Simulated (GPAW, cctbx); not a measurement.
## How far are the atoms of ScAl3 from free atoms?

Aim: compute the bonding part of the density of ScAl3, find which reflections carry it, and see how it biases an ordinary refinement.

The structure was built from the Cu3Au structure type, with a starting volume within about 10 % of a database entry's, and then relaxed; it need not be the stable form. All numbers below are calculated.

### 1. Find the equilibrium geometry

The density hangs on the geometry, so cell and atoms are relaxed first, with the symmetry held. The cutoff is set higher than for the density because stress converges slowly with plane waves.

Settings: GPAW 26.7.0, PBE, 570 eV, 5×5×5 k-points, Fermi–Dirac width 0.1 eV, BFGS to 0.03 eV/Å.

```text
cell
1.0
     4.141773404    0.000000000    0.000000000
     0.000000000    4.141773404    0.000000000
     0.000000000    0.000000000    4.141773404
Sc Al
1 3
Direct
0.000000000 0.000000000 0.000000000
0.000000000 0.500000000 0.500000000
0.500000000 0.000000000 0.500000000
0.500000000 0.500000000 0.000000000
```

```console
$ OMP_NUM_THREADS=1 mpirun -n 4 gpaw python run.py > gpaw.log
```

```text
BFGS:    0      -17.727356        0.243144
BFGS:    1      -17.729752        0.219955
BFGS:    2      -17.740252        0.006482
cell  4.1042 4.1042 4.1042  90.00 90.00 90.00
volume 69.135 A^3, largest force 0.000 eV/A, largest stress 0.06 GPa
```

After 2 steps the volume has changed by -2.7 % and the energy by -0.013 eV; the largest stress left is 0.06 GPa. It took 17 s on 4 cores of Arm Neoverse N1 (shared host), peak memory 0.69 GiB.

Relaxed structure: Pm-3m (no. 221), a = 4.1042 Å, b = 4.1042 Å, c = 4.1042 Å, α = 90.00°, β = 90.00°, γ = 90.00°.

| atom | mult. | x | y | z |
| --- | --- | --- | --- | --- |
| Sc1 | 1 | 0 | 0 | 0 |
| Al1 | 3 | 0 | 1/2 | 1/2 |

### 2. Density and charge transfer

X-rays see the whole electron density, so the PAW density is rebuilt with its core regions. Subtracting spherical free atoms from the same code cancels the cores and leaves the deformation density Δρ, the part due to bonding.

Settings: PBE, 450 eV, 6×6×6 k-points, Fermi–Dirac width 0.1 eV; primitive cell of 4 atoms.

```console
$ OMP_NUM_THREADS=1 mpirun -n 4 gpaw python run.py > gpaw.log
```

```text
|iter:   1|       0s |  -17.730354 | +0.46 |       |
|iter:   2|       0s |  -17.737157 | -0.64 | -1.16 |
|iter:   3|       1s |  -17.752849 | -1.15 | -1.19 |
...
|iter:   9|       3s |  -17.691742c| -6.18 | -4.38c|
|iter:  10|       4s |  -17.691742c| -7.26 | -5.07c|
|iter:  11|       4s |  -17.691742c| -7.76c| -5.54c|
```

```text
grid (42, 42, 42)  electrons 60.000  moved by bonding 0.614 e
deformation density beyond 0.5 A of the nuclei: max 0.066, min -0.064 e/A^3
atom        x       y       z   Voronoi charge  moment
Sc1    0.0000  0.0000  0.0000      0.010       0.00
Al2    0.0000  0.5000  0.5000     -0.003       0.00
Al3    0.5000  0.0000  0.5000     -0.003       0.00
Al4    0.5000  0.5000  0.0000     -0.003       0.00
mean inner potential of superposed free atoms 18.282 V
total magnetic moment 0.000 muB
```

Deformation density in a plane through the shortest contact of the Sc atom at the origin, in 0.01 e/Å³ (clipped at ±99); x from -1.6 to 4.5 Å, y from 2.4 down to -2.4 Å:

```text
  0   1  -2  -4  -4  -4  -1   1   0  -3  -3   2  -3  -4  -1   1
  0   1   1  -1  -2  -1   1   1   0  -2  -3   0  -3  -2   0   1
  1   1   1   1   0   1   1   1   1   0   0   0   0   0   1   1
  1   0  -1  -1   0  -1   0   1   1   1   1   0   0   1   2   1
  1  -1  -3  -3   1  -3  -3   0   1   1  -2  -4  -2   0   1   0
  1  -1  -3  -6   .  -4  -3   0   1  -2  -5   .  -4  -2   1   0
  0   0   1   .   .   .   0   0   0  -3   .   .   .  -4   0   0
  1  -1  -3  -6   .  -4  -3   0   1  -2  -5   .  -4  -2   1   0
  1  -1  -3  -3   1  -3  -3   0   1   1  -2  -4  -2   0   1   0
  1   0  -1  -1   0  -1   0   1   1   1   1   0   0   1   2   1
  1   1   1   1   0   1   1   1   1   0   0   0   0   0   1   1
  0   1   1  -1  -2  -1   1   1   0  -2  -3   0  -3  -2   0   1
  0   1  -2  -4  -4  -4  -1   1   0  -3  -3   2  -3  -4  -1   1
```

Atoms in or within 0.15 Å of the plane: Sc (0.0, 0.0), Al (2.9, 0.0) Å. Dots mark points within about 0.45 Å of a nucleus; large values next to them are atomic features.

Hardly any net charge crosses the Voronoi midplanes, which need not mean no transfer: free-atom tails already reach into the neighbours' cells. Along the shortest contact from the Sc atom at the map's origin, Sc–Al at 2.90 Å, Δρ is 0.00 e/Å³ at the midpoint and highest, +0.04, 0.66 Å from Sc (points within 0.5 Å of a nucleus left out): little piles up between the atoms, as is usual in a metallic crystal, which this run finds. At the midpoints of other shortest contacts it is +0.02 (Al–Al, 2.90 Å) e/Å³. Point values carry grid noise of about 0.01 e/Å³. The run needed 11 iterations, 11 s.

### 3. From the density to structure factors

The Fourier components of Δρ, added to those of the free atoms, give the static X-ray structure factors; the Mott–Bethe relation turns them into the Fourier components V of the potential that fast electrons feel.

```text
static structure factors of the conventional cell: F in electrons, V (Mott-Bethe) in volts
   h  k  l      d  |F| table  |F| free   |F| DFT   change   |V| free  |V| DFT  change %
   0  1  0  4.1042     6.891     6.882     6.996    0.113     1.248    1.122    -10.1
   0  1  1  2.9021     6.329     6.285     6.248   -0.037     0.958    0.978      2.1
   1  1  1  2.3696    41.795    41.775    41.520   -0.254     6.785    6.879      1.4
   0  2  0  2.0521    39.537    39.497    39.169   -0.328     5.724    5.816      1.6
   0  2  1  1.8355     4.941     4.944     5.023    0.079     0.683    0.665     -2.6
   1  2  1  1.6755     4.575     4.591     4.651    0.060     0.635    0.623     -1.8
   0  2  2  1.4511    33.493    33.436    33.510    0.074     3.708    3.698     -0.3
   1  2  2  1.3681     3.767     3.805     3.772   -0.033     0.520    0.525      0.8
   0  3  0  1.3681     3.767     3.805     3.740   -0.065     0.520    0.529      1.6
   0  3  1  1.2979     3.581     3.623     3.566   -0.057     0.489    0.495      1.3
   1  3  1  1.2375    30.318    30.269    30.320    0.051     3.018    3.013     -0.2
   2  2  2  1.1848    29.409    29.363    29.455    0.091     2.851    2.843     -0.3
   0  3  2  1.1383     3.203     3.249     3.211   -0.038     0.408    0.411      0.8
   1  3  2  1.0969     3.125     3.169     3.137   -0.032     0.385    0.388      0.7
```

The largest X-ray change is -0.33 e on 020, 0.8 % of |F|. For electrons V goes as (Z − F)/g², so a change of F counts against Z − F, which is small at low angle and wherever the atoms' terms cancel: |V| of 010 moves by -10.1 % (1.25 to 1.12 V) against +1.6 % in |F|. The tabulated Hartree–Fock atoms differ from the free DFT atoms by up to 0.06 e, so the choice of reference atom matters too.

### 4. The functional ladder

The same geometry is run with other functionals, to see whether the bonding signal is larger than the spread between approximations. Free atoms are LDA for LDA and PBE otherwise; meta-GGAs and hybrids keep PBE cores. Any other changed setting is in the row's label.

| run | ΔF 020 (e) | ΔF 111 (e) | ΔF 010 (e) | q(Al) (e) | moved (e) | time |
| --- | --- | --- | --- | --- | --- | --- |
| PBE | -0.328 | -0.254 | +0.113 | -0.003 | 0.614 | 11 s |
| LDA | -0.321 | -0.236 | +0.116 | -0.002 | 0.594 | 12 s |
| SCAN | -0.362 | -0.290 | +0.095 | -0.012 | 0.660 | 30 s |

At the base's settings ΔF(020) spans -0.362 to -0.321 e, a spread of 12 % of the PBE value; over the three listed reflections the spread is at most 21 %, so sign and size hold across the functionals. Times are from shared hosts.

### 5. Refining ordinary atoms against data with bonding

Routine crystallography fits spherical atoms. To see the bias, intensities are simulated from tabulated atoms plus the DFT change ΔF, so that bonding alone can misfit (4552 reflections of the full sphere, merged to the counts below, to 0.4 Å, 0.5 % proportional noise plus counting noise, assumed isotropic U as listed, Δρ smeared by the mean U) and refined with cctbx over different ranges.

```
                    range  data      R1  GooF  U Sc1 (true 0.008)  U Al1 (true 0.0092)  largest shift (Å)  Δρ max, min (e/Å³)
                 all data   152  0.0042  1.35              0.0080               0.0091             0.0000         0.09, -0.09
 low resolution, d > 0.84    23  0.0040  2.46              0.0080               0.0090             0.0000         0.03, -0.06
     high order, d < 0.75   120  0.0040  0.99              0.0080               0.0092             0.0000         0.07, -0.06
occupancies free, d > 0.7    38  0.0038  2.01              0.0080               0.0089             0.0000         0.05, -0.08
```

With all data GooF is 1.35, so the misfit of spherical atoms stands above the noise; the top residual peak lies 1.46 Å from Al and 1.46 Å from Al, between them. No U is off by more than 3 s.u. at low resolution. Symmetry fixes every coordinate, so the shifts are zero by construction. With Sc1 held at 1 and the scale free, the other occupancies refine to Al1 0.997(0.002), within three s.u. of full.

### 6. Answer

Bonding moves 0.61 e in the primitive cell of ScAl3 and changes the structure factors of the conventional cell in the table above by at most 0.33 e (020, 0.8 %), and among reflections above 2 % of the strongest by up to 1.7 % (030). The shortest bond, Sc–Al, has Δρ = 0.00 e/Å³ at its midpoint, with no localised bond charge. At the base's settings ΔF(020) spans -0.362 to -0.321 e, a spread of 12 % of the PBE value; over the three listed reflections the spread is at most 21 %, so sign and size hold across the functionals. With all data GooF is 1.35, so the misfit of spherical atoms stands above the noise. Limits: static density, frozen cores, no spin–orbit coupling.

[Outputs are excerpts: Python notices, other lines and further rows are left out; steps that failed or that the build refused (PBEsol, TPSS) are not shown.]

[Logs are printed without paths, hosts, clocks, repeated set-up lines and the standing remarks that a program may print on its own settings, such as how far it seeks lower states.]
